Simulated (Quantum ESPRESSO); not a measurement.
# SrTiO3 (cubic perovskite type): gap and tunnelling decay against the lattice constant, part 2 of 4

Wanted: energy, gap and decay constants of SrTiO3 (cubic perovskite type) over a range of lattice constants.

Quantum ESPRESSO 7.5; plane-wave DFT, PBE, GBRV ultrasoft pseudopotentials.

So far: The structure; Self-consistent run, a = 3.78 Å.

## 3. Complex band structure, a = 3.78 Å

Level of this step: complex band structure by pwcond; plane-wave DFT, PBE, GBRV ultrasoft pseudopotentials (Quantum ESPRESSO).

ikind = 0 solves one period of the crystal for all kz, real and complex, at each energy and k across. ewind and epsproj trim the two-dimensional plane-wave basis; nz1 sets the subslabs.

Contents of a0.cbs.in:

```
&inputcond
  outdir = './out'
  prefixl = 'a0.scf'
  band_file = 'a0.cbs'
  ikind = 0
  ewind = 4.0
  epsproj = 1e-05
  nz1 = 7
  energy0 = 6.5
  denergy = -0.25
/
3
  0.00000000 0.00000000 1.00000000
  0.50000000 0.00000000 1.00000000
  0.50000000 0.50000000 1.00000000
31
```

The run is started by

```console
> OMP_NUM_THREADS=1 mpirun -n 2 pwcond.x -in a0.cbs.in > a0.cbs.out
```

Log:

```text
[banner, memory and clock lines left out]
Program PWCOND v.7.5 starts

          URL

     ./out/a0.scf.save/

     IMPORTANT: XC functional enforced from input :
     Exchange-correlation= PBE
                           (   1   4   3   4   0   0   0)
     Any further DFT definition will be discarded
     Please, verify this is what you really want

     Check: negative core charge=   -0.000006

     negative rho (up, down):  6.606E-02 0.000E+00
     Reading collected, re-writing distributed wavefunctions

===== INPUT FILE containing the left lead =====

     GEOMETRY:

     lattice parameter (alat)  =       7.1432  a.u.
     the volume                =     364.4786 (a.u.)^3
     the cross section         =      51.0248 (a.u.)^2
     l of the unit cell        =       1.0000 (alat)
     number of atoms/cell      =            5
     number of atomic types    =            3

     crystal axes: (cart. coord. in units of alat)
               a(1) = (  1.0000  0.0000  0.0000 )
               a(2) = (  0.0000  1.0000  0.0000 )
               a(3) = (  0.0000  0.0000  1.0000 )

   Cartesian axes

     site n.     atom                  positions (alat units)
          1        Sr     tau(  1)=(  0.0000  0.0000  1.0000  )
          2        O      tau(  2)=(  0.5000  0.5000  1.0000  )
          3        Ti     tau(  3)=(  0.5000  0.5000  0.5000  )
          4        O      tau(  4)=(  0.5000  0.0000  0.5000  )
          5        O      tau(  5)=(  0.0000  0.5000  0.5000  )

     nr1s                      =           30
     nr2s                      =           30
     nr3s                      =           30
     nr1sx                     =           30
     nr2sx                     =           30
     nr3sx                     =           30
     nr1                       =           36
     nr2                       =           36
     nr3                       =           36
     nr1x                      =           36
     nr2x                      =           36
     nr3x                      =           36

 _______________________________
  Radii of nonlocal spheres:

     type       ibeta     ang. mom.          radius (alat units)
       Sr         1         0                    0.2383
       Sr         2         0                    0.2383
       Sr         3         1                    0.2383
       Sr         4         1                    0.2383
       Sr         5         2                    0.2383
       Sr         6         2                    0.2383
       O          1         0                    0.1754
       O          2         0                    0.1754
       O          3         1                    0.1754
       O          4         1                    0.1754
       O          5         2                    0.1754
       Ti         1         0                    0.2561
       Ti         2         0                    0.2561
       Ti         3         1                    0.2561
       Ti         4         1                    0.2561
       Ti         5         2                    0.2561
       Ti         6         2                    0.2561
----- General information -----

----- Complex band structure calculation -----

     nrx                       =           30
     nry                       =           30
     nz1                       =            7

     energy0               =         6.5E+00
     denergy               =        -2.5E-01
     nenergy               =         31
     ecut2d                =         4.0E+01
     ewind                 =         4.0E+00
     epsproj               =         1.0E-05

     number of k_|| points=    3
                       cryst. coord.
        k(    1) = (   0.0000000   0.0000000), wk =   0.3333333
        k(    2) = (   0.5000000   0.0000000), wk =   0.3333333
        k(    3) = (   0.5000000   0.5000000), wk =   0.3333333
----- Information about left lead -----

     nocros                   =           31
     noins                    =           44
     norb                     =          106
     norbf                    =          106
     nrz                      =           30

      iorb      type   ibeta   ang. mom.   m       position (alat)
        1        1       1        0        1   taunew(   1)=(  0.0000  0.0000  0.0000)
        2        1       2        0        1   taunew(   2)=(  0.0000  0.0000  0.0000)
        3        1       3        1        1   taunew(   3)=(  0.0000  0.0000  0.0000)
        4        1       3        1        2   taunew(   4)=(  0.0000  0.0000  0.0000)
        5        1       3        1        3   taunew(   5)=(  0.0000  0.0000  0.0000)
        6        1       4        1        1   taunew(   6)=(  0.0000  0.0000  0.0000)
        7        1       4        1        2   taunew(   7)=(  0.0000  0.0000  0.0000)
        8        1       4        1        3   taunew(   8)=(  0.0000  0.0000  0.0000)
        9        1       5        2        1   taunew(   9)=(  0.0000  0.0000  0.0000)
       10        1       5        2        2   taunew(  10)=(  0.0000  0.0000  0.0000)
       11        1       5        2        3   taunew(  11)=(  0.0000  0.0000  0.0000)
       12        1       5        2        4   taunew(  12)=(  0.0000  0.0000  0.0000)
       13        1       5        2        5   taunew(  13)=(  0.0000  0.0000  0.0000)
       14        1       6        2        1   taunew(  14)=(  0.0000  0.0000  0.0000)
       15        1       6        2        2   taunew(  15)=(  0.0000  0.0000  0.0000)
       16        1       6        2        3   taunew(  16)=(  0.0000  0.0000  0.0000)
       17        1       6        2        4   taunew(  17)=(  0.0000  0.0000  0.0000)
       18        1       6        2        5   taunew(  18)=(  0.0000  0.0000  0.0000)
       19        2       1        0        1   taunew(  19)=(  0.5000  0.5000  0.0000)
       20        2       2        0        1   taunew(  20)=(  0.5000  0.5000  0.0000)
       21        2       3        1        1   taunew(  21)=(  0.5000  0.5000  0.0000)
       22        2       3        1        2   taunew(  22)=(  0.5000  0.5000  0.0000)
       23        2       3        1        3   taunew(  23)=(  0.5000  0.5000  0.0000)
       24        2       4        1        1   taunew(  24)=(  0.5000  0.5000  0.0000)
       25        2       4        1        2   taunew(  25)=(  0.5000  0.5000  0.0000)
       26        2       4        1        3   taunew(  26)=(  0.5000  0.5000  0.0000)
       27        2       5        2        1   taunew(  27)=(  0.5000  0.5000  0.0000)
       28        2       5        2        2   taunew(  28)=(  0.5000  0.5000  0.0000)
       29        2       5        2        3   taunew(  29)=(  0.5000  0.5000  0.0000)
[...]
37        3       4        1        1   taunew(  37)=(  0.5000  0.5000  0.5000)
       38        3       4        1        2   taunew(  38)=(  0.5000  0.5000  0.5000)
       39        3       4        1        3   taunew(  39)=(  0.5000  0.5000  0.5000)
       40        3       5        2        1   taunew(  40)=(  0.5000  0.5000  0.5000)
       41        3       5        2        2   taunew(  41)=(  0.5000  0.5000  0.5000)
       42        3       5        2        3   taunew(  42)=(  0.5000  0.5000  0.5000)
       43        3       5        2        4   taunew(  43)=(  0.5000  0.5000  0.5000)
       44        3       5        2        5   taunew(  44)=(  0.5000  0.5000  0.5000)
       45        3       6        2        1   taunew(  45)=(  0.5000  0.5000  0.5000)
       46        3       6        2        2   taunew(  46)=(  0.5000  0.5000  0.5000)
       47        3       6        2        3   taunew(  47)=(  0.5000  0.5000  0.5000)
       48        3       6        2        4   taunew(  48)=(  0.5000  0.5000  0.5000)
       49        3       6        2        5   taunew(  49)=(  0.5000  0.5000  0.5000)
       50        2       1        0        1   taunew(  50)=(  0.5000  0.0000  0.5000)
       51        2       2        0        1   taunew(  51)=(  0.5000  0.0000  0.5000)
       52        2       3        1        1   taunew(  52)=(  0.5000  0.0000  0.5000)
       53        2       3        1        2   taunew(  53)=(  0.5000  0.0000  0.5000)
       54        2       3        1        3   taunew(  54)=(  0.5000  0.0000  0.5000)
       55        2       4        1        1   taunew(  55)=(  0.5000  0.0000  0.5000)
       56        2       4        1        2   taunew(  56)=(  0.5000  0.0000  0.5000)
       57        2       4        1        3   taunew(  57)=(  0.5000  0.0000  0.5000)
       58        2       5        2        1   taunew(  58)=(  0.5000  0.0000  0.5000)
       59        2       5        2        2   taunew(  59)=(  0.5000  0.0000  0.5000)
       60        2       5        2        3   taunew(  60)=(  0.5000  0.0000  0.5000)
       61        2       5        2        4   taunew(  61)=(  0.5000  0.0000  0.5000)
       62        2       5        2        5   taunew(  62)=(  0.5000  0.0000  0.5000)
       63        2       1        0        1   taunew(  63)=(  0.0000  0.5000  0.5000)
       64        2       2        0        1   taunew(  64)=(  0.0000  0.5000  0.5000)
       65        2       3        1        1   taunew(  65)=(  0.0000  0.5000  0.5000)
       66        2       3        1        2   taunew(  66)=(  0.0000  0.5000  0.5000)
       67        2       3        1        3   taunew(  67)=(  0.0000  0.5000  0.5000)
       68        2       4        1        1   taunew(  68)=(  0.0000  0.5000  0.5000)
       69        2       4        1        2   taunew(  69)=(  0.0000  0.5000  0.5000)
       70        2       4        1        3   taunew(  70)=(  0.0000  0.5000  0.5000)
       71        2       5        2        1   taunew(  71)=(  0.0000  0.5000  0.5000)
       72        2       5        2        2   taunew(  72)=(  0.0000  0.5000  0.5000)
       73        2       5        2        3   taunew(  73)=(  0.0000  0.5000  0.5000)
       74        2       5        2        4   taunew(  74)=(  0.0000  0.5000  0.5000)
       75        2       5        2        5   taunew(  75)=(  0.0000  0.5000  0.5000)
       76        1       1        0        1   taunew(  76)=(  0.0000  0.0000  1.0000)
       77        1       2        0        1   taunew(  77)=(  0.0000  0.0000  1.0000)
       78        1       3        1        1   taunew(  78)=(  0.0000  0.0000  1.0000)
       79        1       3        1        2   taunew(  79)=(  0.0000  0.0000  1.0000)
       80        1       3        1        3   taunew(  80)=(  0.0000  0.0000  1.0000)
       81        1       4        1        1   taunew(  81)=(  0.0000  0.0000  1.0000)
       82        1       4        1        2   taunew(  82)=(  0.0000  0.0000  1.0000)
       83        1       4        1        3   taunew(  83)=(  0.0000  0.0000  1.0000)
       84        1       5        2        1   taunew(  84)=(  0.0000  0.0000  1.0000)
       85        1       5        2        2   taunew(  85)=(  0.0000  0.0000  1.0000)
       86        1       5        2        3   taunew(  86)=(  0.0000  0.0000  1.0000)
       87        1       5        2        4   taunew(  87)=(  0.0000  0.0000  1.0000)
       88        1       5        2        5   taunew(  88)=(  0.0000  0.0000  1.0000)
       89        1       6        2        1   taunew(  89)=(  0.0000  0.0000  1.0000)
       90        1       6        2        2   taunew(  90)=(  0.0000  0.0000  1.0000)
       91        1       6        2        3   taunew(  91)=(  0.0000  0.0000  1.0000)
       92        1       6        2        4   taunew(  92)=(  0.0000  0.0000  1.0000)
       93        1       6        2        5   taunew(  93)=(  0.0000  0.0000  1.0000)
       94        2       1        0        1   taunew(  94)=(  0.5000  0.5000  1.0000)
       95        2       2        0        1   taunew(  95)=(  0.5000  0.5000  1.0000)
       96        2       3        1        1   taunew(  96)=(  0.5000  0.5000  1.0000)
       97        2       3        1        2   taunew(  97)=(  0.5000  0.5000  1.0000)
       98        2       3        1        3   taunew(  98)=(  0.5000  0.5000  1.0000)
       99        2       4        1        1   taunew(  99)=(  0.5000  0.5000  1.0000)
      100        2       4        1        2   taunew( 100)=(  0.5000  0.5000  1.0000)
      101        2       4        1        3   taunew( 101)=(  0.5000  0.5000  1.0000)
      102        2       5        2        1   taunew( 102)=(  0.5000  0.5000  1.0000)
      103        2       5        2        2   taunew( 103)=(  0.5000  0.5000  1.0000)
      104        2       5        2        3   taunew( 104)=(  0.5000  0.5000  1.0000)
      105        2       5        2        4   taunew( 105)=(  0.5000  0.5000  1.0000)
      106        2       5        2        5   taunew( 106)=(  0.5000  0.5000  1.0000)
 ngper, shell number =          161          25
 ngper, n2d =          161         125
---  E-Ef =    6.5000000  k =    0.0000000   0.0000000
---  ie =          1  ik =          1
 Nchannels of the left tip =            3
 Right moving states:
   k1(2pi/a)   k2(2pi/a)   E-Ef (eV)
   0.2124130   0.0000000   6.5000000
   0.2323741   0.0000000   6.5000000
   0.2608509   0.0000000   6.5000000
 Left moving states:
   k1(2pi/a)   k2(2pi/a)   E-Ef (eV)
  -0.2124131   0.0000000   6.5000000
  -0.2323741   0.0000000   6.5000000
  -0.2608509   0.0000000   6.5000000

---  E-Ef =    6.2500000  k =    0.0000000   0.0000000
---  ie =          2  ik =          1
 Nchannels of the left tip =            3
 Right moving states:
   k1(2pi/a)   k2(2pi/a)   E-Ef (eV)
   0.1769424   0.0000000   6.2500000
   0.1931807   0.0000000   6.2500000
   0.2280899   0.0000000   6.2500000
 Left moving states:
   k1(2pi/a)   k2(2pi/a)   E-Ef (eV)
  -0.1769426   0.0000000   6.2500000
  -0.1931807   0.0000000   6.2500000
  -0.2280899   0.0000000   6.2500000
[... further energies and points left out ...]
---  E-Ef =   -0.7500000  k =    0.5000000   0.5000000
---  ie =         30  ik =          3
 Nchannels of the left tip =            2
 Right moving states:
   k1(2pi/a)   k2(2pi/a)   E-Ef (eV)
   0.2488068  -0.0000000  -0.7500000
   0.2488068  -0.0000000  -0.7500000
 Left moving states:
   k1(2pi/a)   k2(2pi/a)   E-Ef (eV)
  -0.2488067  -0.0000000  -0.7500000
  -0.2488067  -0.0000000  -0.7500000

---  E-Ef =   -1.0000000  k =    0.5000000   0.5000000
---  ie =         31  ik =          3
 Nchannels of the left tip =            2
 Right moving states:
   k1(2pi/a)   k2(2pi/a)   E-Ef (eV)
   0.1987759  -0.0000000  -1.0000000
   0.1987759  -0.0000000  -1.0000000
 Left moving states:
   k1(2pi/a)   k2(2pi/a)   E-Ef (eV)
  -0.1987759  -0.0000000  -1.0000000
  -0.1987759  -0.0000000  -1.0000000

Note: The following floating-point exceptions are signalling: IEEE_UNDERFLOW_FLAG IEEE_DENORMAL
Note: The following floating-point exceptions are signalling: IEEE_UNDERFLOW_FLAG IEEE_DENORMAL
```

Run time: 64 s. Hardware: 2 MPI ranks of Intel Xeon 6975P-C (Granite Rapids), shared host; peak memory 0.17 GiB.

Read from the output:

```
peak of the smallest κ at the zone centre : 0.248 Å⁻¹
energy of the peak at the zone centre     : 1 eV
peak of the smallest κ at (1/2, 0)        : 0.291 Å⁻¹
peak of the smallest κ at (1/2, 1/2)      : 0.353 Å⁻¹
```

K across = (0, 0) in the cell's reciprocal vectors; values within 0.0025 1/Å of each other count once, columns are sorted by size at each energy, a dash where no further value was kept. Table of Im kz of the slowest decaying states by energy, zero at the highest filled level of the SCF mesh:

| energy (eV) | decay 1 (Å⁻¹) | decay 2 (Å⁻¹) | decay 3 (Å⁻¹) |
| --- | --- | --- | --- |
| -1.00 | 0.231 | 0.269 | 0.491 |
| -0.75 | 0.287 | 0.299 | 0.334 |
| -0.25 | 0.041 | 0.063 | 0.412 |
| 0.00 | 0.133 | 0.219 | 0.436 |
| 0.50 | 0.208 | 0.266 | 0.469 |
| 0.75 | 0.231 | 0.265 | 0.479 |
| 1.25 | 0.236 | 0.262 | 0.49 |
| 1.50 | 0.207 | 0.272 | 0.492 |
| 1.75 | 0.162 | 0.279 | 0.491 |
| 2.25 | 0.287 | 0.483 | 0.569 |
| 2.50 | 0.287 | 0.441 | 0.475 |
| 3.00 | 0.281 | 0.454 | 0.544 |
| 3.25 | 0.275 | 0.44 | 0.529 |
| 3.75 | 0.252 | 0.404 | 0.483 |
| 4.00 | 0.236 | 0.38 | 0.453 |
| 4.25 | 0.214 | 0.352 | 0.418 |
| 4.75 | 0.141 | 0.232 | 0.268 |
| 5.00 | 0.056 | 0.148 | 0.281 |
| 5.50 | 0.115 | 0.128 | 0.371 |
| 5.75 | 0.374 | 0.402 | 0.645 |
| 6.25 | 0.306 | 0.452 | 0.612 |
| 6.50 | 0.263 | 0.474 | 0.592 |

K across = (1/2, 0) in the cell's reciprocal vectors; values within 0.0025 1/Å of each other count once, columns are sorted by size at each energy, a dash where no further value was kept. The Im kz of the slowest decaying states by energy, zero at the highest filled level of the SCF mesh:

```
energy (eV)  decay 1 (Å⁻¹)  decay 2 (Å⁻¹)  decay 3 (Å⁻¹)
      -1.00          0.433          0.582          0.588
      -0.75          0.495          0.611          0.641
      -0.50          0.124          0.165          0.545
      -0.25           0.18          0.234          0.587
       0.00          0.183          0.216           0.27
       0.25          0.242           0.29          0.364
       0.50          0.262          0.299          0.566
       0.75          0.278          0.299          0.581
       1.00          0.291          0.589          0.691
       1.25          0.277            0.3          0.593
       1.50          0.253          0.308          0.593
       1.75          0.218          0.313          0.589
       2.00          0.166          0.316          0.583
       2.25          0.058          0.317          0.573
       2.50          0.316          0.561          0.697
       2.75          0.313          0.545          0.695
       3.00          0.309          0.524          0.692
       3.25          0.302          0.499          0.689
       3.50          0.293          0.467          0.686
       3.75           0.28          0.426          0.687
       4.00          0.264          0.365          0.704
       4.25          0.244          0.249          0.674
       4.50          0.145          0.216          0.348
       4.75          0.177          0.235          0.418
       5.00           0.11           0.19          0.295
       5.25          0.285          0.341          0.463
       5.50          0.341          0.379          0.467
       5.75           0.38          0.411          0.465
       6.00          0.411          0.438          0.456
       6.25          0.436          0.441          0.462
       6.50           0.42          0.457          0.484
```

K across = (1/2, 1/2) in the cell's reciprocal vectors; values within 0.0025 1/Å of each other count once, columns are sorted by size at each energy, a dash where no further value was kept. Im kz of the slowest decaying states against energy, zero at the highest filled level of the SCF mesh:

| energy (eV) | decay 1 (Å⁻¹) | decay 2 (Å⁻¹) | decay 3 (Å⁻¹) |
| --- | --- | --- | --- |
| -1.00 | 0.199 | 0.654 | 1.02 |
| -0.75 | 0.23 | 0.671 | 0.924 |
| -0.25 | 0.275 | 0.566 | 0.701 |
| 0.00 | 0.012 | 0.292 | 0.714 |
| 0.50 | 0.297 | 0.318 | 0.737 |
| 0.75 | 0.328 | 0.355 | 0.747 |
| 1.25 | 0.342 | 0.436 | 0.766 |
| 1.50 | 0.347 | 0.467 | 0.775 |
| 1.75 | 0.351 | 0.493 | 0.782 |
| 2.25 | 0.353 | 0.533 | 0.796 |
| 2.50 | 0.353 | 0.548 | 0.802 |
| 3.00 | 0.348 | 0.57 | 0.746 |
| 3.25 | 0.344 | 0.578 | 0.677 |
| 3.75 | 0.33 | 0.511 | 0.589 |
| 4.00 | 0.321 | 0.398 | 0.592 |
| 4.25 | 0.221 | 0.311 | 0.594 |
| 4.75 | 0.282 | 0.288 | 0.598 |
| 5.00 | 0.264 | 0.602 | 0.771 |
| 5.50 | 0.215 | 0.244 | 0.477 |
| 5.75 | 0.181 | 0.283 | 0.571 |
| 6.25 | 0.033 | 0.291 | 0.575 |
| 6.50 | 0.274 | 0.519 | 0.657 |

[end of part 2 of 4]

[Logs are printed without paths, hosts, clocks, repeated set-up lines and the standing remarks that a program may print on its own settings, such as how far it seeks lower states.]

[Hosts, paths, dates, database ids (printed as entryN), source tags and the programs' standing remarks are cut or masked in the printed files.]

[Maps of the electrostatic potential energy from the unnamed code leave out the sawtooth potential of an applied field or a dipole correction, so their vacuum need not be flat; planar profiles and work functions include it.]
